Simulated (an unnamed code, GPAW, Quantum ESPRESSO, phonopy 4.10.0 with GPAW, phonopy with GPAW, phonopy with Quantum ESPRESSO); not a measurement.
# KBiS3 (Pm-3m): converging finite-displacement phonons, part 3 of 3

Which setting is enough for the force constants of KBiS3 (Pm-3m)?

Quantum ESPRESSO 7.5; DFT LDA, scalar-relativistic, plane waves, JTH PAW pseudopotentials (first level; the others are named where they enter).

So far, highest optical zone-centre mode (no LO-TO term) (cm⁻¹): step 5 (from forces to phonons, Quantum ESPRESSO LDA (own cell)) 246; step 10 (force constants by phonopy, shift 0.001 Å, LDA, phonopy 4.10.0 with GPAW) 242; step 13 (from forces to phonons, shift 0.005 Å, LDA, phonopy 4.10.0 with GPAW) 242; step 16 (from forces to phonons, shift 0.05 Å, LDA, phonopy 4.10.0 with GPAW) 243; step 19 (force constants by phonopy, shift 0.1 Å, LDA, phonopy 4.10.0 with GPAW) 247.

The structure was built from a prototype and need not be the compound's stable phase.

## (21) Forces on displaced atoms, shift 0.2 Å

Level of this step: DFT LDA, scalar-relativistic, plane waves, GPAW PAW setups (GPAW).

Contents of forces.py:

```python
import os
import numpy as np
from ase.io import read, write
from gpaw import GPAW, PW, FermiDirac
from glob import glob
from ase.parallel import parprint, world

def calculator(label):
    return GPAW(mode=PW(600), xc='LDA', kpts={'size': (8, 8, 8), 'gamma': True}, occupations=FermiDirac(0.1),
                convergence={'forces': 1e-4, 'density': 1e-7}, maxiter=200, txt=label + '.txt')

forces = []
for name in sorted(glob('POSCAR-*')):
    atoms = read(name, format='vasp')
    atoms.calc = calculator(name.replace('POSCAR', 'disp'))
    forces.append(atoms.get_forces())
    parprint(name, 'energy', round(atoms.get_potential_energy(), 6), 'eV  largest force', round(float(abs(forces[-1]).max()), 5), 'eV/A', flush=True)
if world.rank == 0:
    np.save('forces.npy', np.array(forces))
```

Contents of POSCAR:

```
K  Bi S 
 1.0000000000000000
     5.1724841000000010    0.0000000000000000    0.0000000000000000
     0.0000000000000000    5.1724841000000010    0.0000000000000000
     0.0000000000000000    0.0000000000000000    5.1724841000000010
 K   Bi  S  
   1   1   3
Direct
  0.0000000000000000  0.0000000000000000  0.0000000000000000
  0.5000000000000000  0.5000000000000000  0.5000000000000000
  0.5000000000000000  0.5000000000000000  0.0000000000000000
  0.5000000000000000  0.0000000000000000  0.5000000000000000
  0.0000000000000000  0.5000000000000000  0.5000000000000000
```

Contents of displace.py:

```python
import phonopy
from phonopy.interface.calculator import read_crystal_structure, write_supercells_with_displacements

cell, info = read_crystal_structure('POSCAR', interface_mode='vasp')
ph = phonopy.Phonopy(cell, supercell_matrix=[1, 1, 1], primitive_matrix='P')
ph.generate_displacements(distance=0.2)
write_supercells_with_displacements('vasp', ph.supercell, ph.supercells_with_displacements)
ph.save('phonopy_disp.yaml')
print(len(ph.supercells_with_displacements), 'displaced supercells of', len(ph.supercell), 'atoms')
```

Run with:

```bash
$ python displace.py
$ mpirun -n 4 gpaw python forces.py
```

Output:

```text
POSCAR-001 energy -21.670817 eV  largest force 0.05079 eV/A
POSCAR-002 energy -21.586701 eV  largest force 1.36988 eV/A
POSCAR-003 energy -21.615861 eV  largest force 0.97 eV/A
```

The largest force components lie between 0.051 and 1.4 eV/Å.

## (22) From forces to phonons, shift 0.2 Å

Contents of phonons.py:

```python
import numpy as np
import phonopy

ph = phonopy.load('phonopy_disp.yaml', produce_fc=False, is_nac=False)
f = np.load('forces.npy')
ph.forces = f - f.mean(axis=1, keepdims=True)
ph.produce_force_constants()
ph.symmetrize_force_constants()
ph.run_qpoints([[0, 0, 0]])
print('THz', np.round(ph.qpoints.frequencies[0], 3))
ph.set_irreps([0, 0, 0], degeneracy_tolerance=0.05)
ph.show_irreps()
```

Run with:

```bash
$ python phonons.py
```

Output:

```text
THz [-2.536 -2.536 -2.536 -2.231 -2.231 -2.231 -0.    -0.     0.     1.389
  1.389  1.389  7.803  7.803  7.803]

-------------------------------
  Irreducible representations
-------------------------------
q-point: [0. 0. 0.]
Point group: m-3m
Point group at q-point: m-3m

Original rotation matrices:

     1         2         3         4         5         6
 --------  --------  --------  --------  --------  --------
  1  0  0  -1  0  0   0 -1  0   0  1  0  -1  0  0   1  0  0
  0  1  0   0 -1  0   1  0  0  -1  0  0   0 -1  0   0  1  0
  0  0  1   0  0 -1   0  0  1   0  0 -1   0  0  1   0  0 -1

     7         8         9        10        11        12
 --------  --------  --------  --------  --------  --------
[...]
13        14        15        16        17        18
 --------  --------  --------  --------  --------  --------
[...]
37        38        39        40        41        42
[...]
43        44        45        46        47        48
[...]
Transformation matrix:

 1.000  0.000  0.000
 0.000  1.000  0.000
[...]
C2        sgd       C3        S6        C4        S4
[...]
C3        S6        C2        sgd       C3        S6
[...]
C4        S4        C3        S6        C4        S4
[...]
C3        S6        C2        sgd       C3        S6
 --------  --------  --------  --------  --------  --------
[...]
C2        sgd       C3        S6        C4        S4
 --------  --------  --------  --------  --------  --------
[...]
0  0 -1   0  0  1   0  0 -1   0  0  1   0  0 -1   0  0  1
  0 -1  0   0  1  0  -1  0  0   1  0  0   0  1  0   0 -1  0

Character table:

  1 (  -2.536): T1u
    ( 3,   0.0) ( 3, 180.0) ( 1,   0.0) ( 1, 180.0) ( 1, 180.0) ( 1,   0.0)
    ( 1,   0.0) ( 1, 180.0) ( 1, 180.0) ( 1,   0.0) ( 1, 180.0) ( 1,   0.0)
    ( 1, 180.0) ( 1,   0.0) ( 1, 180.0) ( 1,   0.0) ( 0,   0.0) ( 0,   0.0)
[...]
4 (  -2.231): T2u
[...]
7 (  -0.000): T1u
[...]
10 (   1.389): T1u
[...]
13 (   7.803): T1u
[...]
( 0,   0.0) ( 0,   0.0) ( 1, 180.0) ( 1,   0.0) ( 0,   0.0) ( 0,   0.0)
    ( 1, 180.0) ( 1,   0.0) ( 0,   0.0) ( 0,   0.0) ( 1,   0.0) ( 1, 180.0)
```

The highest optical mode goes from 246 cm⁻¹ in the first run to 260 cm⁻¹ in the same cell.

## (23) Side by side: Quantum ESPRESSO LDA JTH PAW 40 (own cell) and GPAW LDA 600, shift 0.2 A

Worked out from the results:

```yaml
root_mean_square_difference: 8.18 cm⁻¹
largest_difference: 14.58 cm⁻¹
```

Optical modes, paired by symmetry label. Frequencies side by side, by row:

| q (reciprocal lattice) | mode | Quantum ESPRESSO LDA JTH PAW 40 (own cell) (cm⁻¹) | GPAW LDA 600, shift 0.2 A (cm⁻¹) |
| --- | --- | --- | --- |
| 0 0 0 | 1 | -81.89 | -84.58 |
| 0 0 0 | 2 | -81.89 | -84.58 |
| 0 0 0 | 3 | -81.89 | -84.58 |
| 0 0 0 | 4 | -67.6 | -74.4 |
| 0 0 0 | 5 | -67.6 | -74.4 |
| 0 0 0 | 6 | -67.6 | -74.4 |
| 0 0 0 | 10 | 45.04 | 46.33 |
| 0 0 0 | 11 | 45.04 | 46.33 |
| 0 0 0 | 12 | 45.04 | 46.33 |
| 0 0 0 | 13 | 245.7 | 260.3 |
| 0 0 0 | 14 | 245.7 | 260.3 |
| 0 0 0 | 15 | 245.7 | 260.3 |

The largest difference on the solved modes is 14.6 cm⁻¹, 5.9 % of the first level's highest frequency, on a mode that goes from 246 to 260 cm⁻¹.

## (24) The ladder

Results are set side by side.

Optical modes at the zone centre, no LO-TO term. Levels:

| level | volume (Å³/atom) | highest (cm⁻¹) | median (cm⁻¹) | lowest optical (cm⁻¹) | imaginary modes |
| --- | --- | --- | --- | --- | --- |
| Quantum ESPRESSO LDA JTH PAW 40 (own cell) | 27.68 | 245.7 | -11.3 | -81.9 | 6 |
| GPAW LDA 600, shift 0.02 A | 27.68 | 242.1 | -11.7 | -81.8 | 6 |
| GPAW LDA 600, shift 0.001 A | 27.68 | 241.9 | -11.7 | -81.8 | 6 |
| GPAW LDA 600, shift 0.005 A | 27.68 | 242 | -11.7 | -81.8 | 6 |
| GPAW LDA 600, shift 0.05 A | 27.68 | 243.1 | -11.8 | -81.9 | 6 |
| GPAW LDA 600, shift 0.1 A | 27.68 | 246.5 | -12.4 | -82.5 | 6 |
| GPAW LDA 600, shift 0.2 A | 27.68 | 260.3 | -14 | -84.6 | 6 |

The highest mode spans 241.9 to 260.3 cm⁻¹ over the rows.

## (25) Outcome

| Item | Value |
| --- | --- |
| space group after relaxation | Pm-3m |
| highest and lowest optical mode, Quantum ESPRESSO LDA JTH PAW 40 (own cell) | 246 and -82 cm⁻¹ |
| highest and lowest optical mode, GPAW LDA 600, shift 0.02 A | 242 and -82 cm⁻¹ |
| highest and lowest optical mode, GPAW LDA 600, shift 0.001 A | 242 and -82 cm⁻¹ |
| highest and lowest optical mode, GPAW LDA 600, shift 0.005 A | 242 and -82 cm⁻¹ |
| highest and lowest optical mode, GPAW LDA 600, shift 0.05 A | 243 and -82 cm⁻¹ |
| highest and lowest optical mode, GPAW LDA 600, shift 0.1 A | 246 and -82 cm⁻¹ |
| highest and lowest optical mode, GPAW LDA 600, shift 0.2 A | 260 and -85 cm⁻¹ |
| highest optical zone-centre mode (no LO-TO term) (first level) | 245.7 cm⁻¹ |

Beside shift 0.02 A, shift 0.001 A, shift 0.005 A and shift 0.05 A hold all modes within the tolerance of 2 cm⁻¹, while shift 0.2 A moves one by 18.1 cm⁻¹. Against the plane-wave reference shift 0.02 A misses by 0.75 % of its highest frequency (root mean square), an offset that the series doesn't resolve (program, basis, potentials); shift 0.1 A comes nearer, at 0.43 %. With Quantum ESPRESSO LDA the optical modes of KBiS3 at the zone centre run from 82i to 246 cm⁻¹, so the structure is a saddle point at this level. Every level has imaginary modes at the zone centre, so this structure is a saddle point. All members share one cell. Only the limit of small shifts gives harmonic frequencies; anharmonic terms grow as the square of the shift, soonest in soft modes. Linewidths and thermal expansion are left out. Spin-orbit coupling is left out, which can matter for the heavy elements here. The functional closes or nearly closes the gap here, so the crystal was run with smearing as for a metal, whatever it is in nature. The unnamed code's run uses PAW files made for PBE under another functional. The structure is a hypothetical one, built on a prototype. The electrons are smeared by 0.1 eV in the forces, which acts like an electron temperature; in a metal or semimetal, modes can move by several per cent with it and with the k mesh.

[Host names and launcher messages were left out of these logs when they were recorded.]

[Logs are printed without paths, hosts, clocks, repeated set-up lines and the standing remarks that a program may print on its own settings, such as how far it seeks lower states.]

[Hosts, paths, dates, database ids (printed as entryN), source tags and the programs' standing remarks are cut or masked in the printed files.]
